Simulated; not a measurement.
**Band gap of Y2CF2 (MXene monolayer) from density functionals to GW**

Aim: the gap of Y2CF2 (MXene monolayer) at several levels of theory on one structure, with the time that each takes.

Method: density functionals, hybrids and G0W0, plane waves, PAW.

This is a report of a sequence of runs, with most program output left out.

## Step 1: The structure

The cell holds 5 atoms: 1 C, 2 Y and 2 F. Its edges and angles: a = 3.555 Å, b = 3.555 Å, c = 33.400 Å, α = 90.0°, β = 90.0°, γ = 120.0°. It derives from C1F2Y2. Vacuum lies along c.

The structure was relaxed with PBE-D3(BJ). The runs that relaxed it are not among those shown. The default PAW set here is soft_2. Its files were made with PBE. The Coulomb interaction is cut off across the vacuum.

## Step 2: PBE on the 6×6×1 mesh

The cheap functional maps the bands first; the places of the edges decide which points the dearer methods must see.

This step: DFT, PBE, plane waves, PAW.

input.yaml reads:

```yaml
crystal:
  lattice:
    - [3.5545917742, 0.0, 0.0]
    - [-1.7772958871, 3.0783667766, 0.0]
    - [0.0, 0.0, 33.4]
  atoms:
    - { symbol: C, position: [0.0, 0.0, 0.5] }
    - { symbol: "Y", position: [0.3333333333, 0.6666666667, 0.5410538645] }
    - { symbol: "Y", position: [0.6666666667, 0.3333333333, 0.4589461355] }
    - { symbol: F, position: [0.6666666667, 0.3333333333, 0.5762566794] }
    - { symbol: F, position: [0.3333333333, 0.6666666667, 0.4237433206] }
  periodic: [true, true, false]
kpoints:
  mp_grid: { grid: [6, 6, 1] }
  band_path:
    path:
      - [0, 0, 0]
      - [0.5, 0, 0]
      - [0.3333333333333, 0.3333333333333, 0]
      - [0, 0, 0]
    npoints: 10
hamiltonian:
  xc: pbe
scf:
  occupations: { method: fermi_dirac, width: 0.02 }
  n_extra_bands: 5
output:
  eigenvalues: true
  forces: true
  stress: true
  write_density: true
  write_potential: true
  elf: true
  volumetric_format: npy
```

Started as:

```bash
> dft run input.yaml --threads 4 --pin off --max-ram 17510MiB --backend cpu --events-out ev --progress --plain --runs-dir out
```

Wall time 3.4 s (4 threads of Arm Neoverse V1, shared host); peak memory 0.65 GiB.

Numbers from this step:

| Item | Value |
| --- | --- |
| filled bands | 20 |
| gap | 1.111 eV |
| valence top at | Γ |
| conduction bottom at | M |
| least direct gap | 1.277 eV |
| cell height | 33.4 Å |
| thickness between outer atoms | 5.094 Å |
| ionisation potential (top face) | 4.278 eV |
| electron affinity (top face) | 3.168 eV |

The gap is indirect, with the least direct gap 0.17 eV higher.

## Step 3: PBE+SOC on the 6×6×1 mesh

The many-body steps leave out spin-orbit coupling, so its effect is taken from a two-component run, with twice the bands.

This step: DFT, PBE with spin-orbit coupling, plane waves, PAW.

input.yaml, the sections that differ from step 2:

```yaml
kpoints:
  mp_grid: { grid: [6, 6, 1] }
  band_path:
    path: [[0.0, 0.0, 0.0], [0.5, 0.0, 0.0], [0.3333333333, 0.3333333333, 0.0]]
    npoints: 1
scf:
  occupations: { method: fermi_dirac, width: 0.02 }
  n_extra_bands: 10
magnetization:
  noncollinear: true
  spin_orbit: true
output:
  eigenvalues: true
  forces: true
  stress: true
# crystal, hamiltonian: as in step 2
```

It took 13 s on 4 threads; peak memory 1.4 GiB; 51 s of CPU time.

Numbers from this step:

```yaml
gap: 1.108 eV
valence_top_at: Γ
conduction_bottom_at: M
least_direct_gap: 1.275 eV
cell_height: 33.4 Å
thickness_between_outer_atoms: 5.094 Å
ionisation_potential_top_face: 4.274 eV
electron_affinity_top_face: 3.166 eV
```

The gap is that of PBE.

## Step 4: HSE06 on the 6×6×1 mesh

The screened hybrid is the usual rung above semilocal functionals: a quarter of exact exchange, cut off beyond a few ångström.

This step: DFT, HSE06, plane waves, PAW.

input.yaml, as its differences from that of step 3:

```diff
@@ -18,12 +18,7 @@
 hamiltonian:
-  xc: pbe
+  xc: hse06
 scf:
-  occupations: { method: fermi_dirac, width: 0.02 }
-  n_extra_bands: 10
-magnetization:
-  noncollinear: true
-  spin_orbit: true
+  occupations: { method: fixed }
+  n_extra_bands: 5
 output:
   eigenvalues: true
-  forces: true
-  stress: true
```

Run time: 74 s. Hardware: 4 threads; peak memory 5.3 GiB; 4.6 min of CPU time.

Numbers from this step:

| Property | Result |
| --- | --- |
| gap | 1.896 eV |
| valence top at | Γ |
| conduction bottom at | M |
| least direct gap | 2.106 eV |
| ionisation potential (top face) | 4.643 eV |
| electron affinity (top face) | 2.746 eV |

The gap stands +0.79 eV against PBE.

## Step 5: G0W0@PBE, 6×6×1 mesh, 293 empty bands, screening to 50 eV

Now the one-shot GW correction: screening in the RPA, then the self-energy of the levels asked for.

This step: G0W0 on PBE, plane waves, PAW.

input.yaml, as its differences from that of step 4:

```diff
@@ -14,11 +14,12 @@
   mp_grid: { grid: [6, 6, 1] }
-  band_path:
-    path: [[0.0, 0.0, 0.0], [0.5, 0.0, 0.0], [0.3333333333, 0.3333333333, 0.0]]
-    npoints: 1
 hamiltonian:
-  xc: hse06
+  xc: pbe
 scf:
   occupations: { method: fixed }
-  n_extra_bands: 5
-output:
-  eigenvalues: true
+  convergence: { dr2_threshold: 1.0e-10 }
+gw:
+  n_empty_bands: 293
+  ecut_chi: 50.0
+  qp_bands: [v2, c2]
+  qp_kpoints: band_edges
+  screening: { model: contour_deformation }
```

The job ended after 73 s (4 threads; peak memory 1.9 GiB; 4.7 min of CPU time).

This step gave:

```
bands summed                                 : 313
plane waves in the screening matrix          : 279
G0W0 gap on the mesh                         : 1.961 eV
k of the valence top                         : 0, 0, 0
k of the conduction bottom                   : 0, -0.5, 0
starting gap on the mesh                     : 1.111 eV
least direct G0W0 gap on the computed points : 2.144 eV
```

The gap on the mesh goes from 1.11 eV to 1.96 eV, a correction of +0.85 eV. Between the two edge states, bare exchange in place of the xc potential would open the gap by 6.43 eV, and correlation takes back 5.58 eV.

## Step 6: The ladder

Times are wall times on 4 threads of Arm Neoverse V1, shared host, good to a factor of about two. G0W0 rows are gaps on the mesh, lowered by the amount that the mesh misses the start's edges, a rough step that assumes the same correction there, and left as they are where G0W0 moved an edge. Each GW time includes its own self-consistent start, and the row with a band path holds that path's cost.

| level | mesh | empty bands, cutoff | gap (eV) | least direct gap (eV) | time |
| --- | --- | --- | --- | --- | --- |
| PBE | 6×6×1 | - | 1.11 | 1.28 | 3.4 s |
| PBE+SOC | 6×6×1 | - | 1.11 | 1.28 | 13 s |
| HSE06 | 6×6×1 | - | 1.90 | 2.11 | 74 s |
| G0W0@PBE | 6×6×1 | 293, 50 eV | 1.96 | - | 73 s |

## Step 7: What came out

- PBE: 1.11 eV
- PBE+SOC: 1.11 eV
- HSE06: 1.90 eV
- G0W0@PBE: 1.96 eV (313 bands)
- how G0W0 is read: gap on the mesh, lowered by the amount that the mesh misses the start's edges, a rough step that assumes the same correction there
- known limits: not at the basis limit; coarse mesh for a sheet; no spin-orbit coupling

The lowest rung within 0.25 eV of G0W0@PBE is HSE06 (1.90 eV). Of the functionals, HSE06 lies nearest G0W0@PBE (−0.06 eV). Spin-orbit coupling changes the PBE gap by −0.003 eV; only rows marked SOC hold it. Bands and cutoff are finite, so the gap is not at the basis limit. The miss can reach some tenths of an eV and take either sign; the mesh is an error of its own. The mesh in the plane is coarse for a sheet; gap and any exciton binding can still move on denser ones.

[Paths, hosts, dates, memory and timing lines, banners, echoed tables and standing remarks are left out of the program output.]

[Logs are printed without paths, hosts, clocks, repeated set-up lines and the standing remarks that a program may print on its own settings, such as how far it seeks lower states.]

[Runs of the session that timed out or met a known fault of the program may be left out.]

[Cells called generated may have been cut or substituted from an entry of the Crystallography Open Database or the Materials Project.]

[Hosts, paths, dates, database ids (printed as entryN), source tags and the programs' standing remarks are cut or masked in the printed files.]
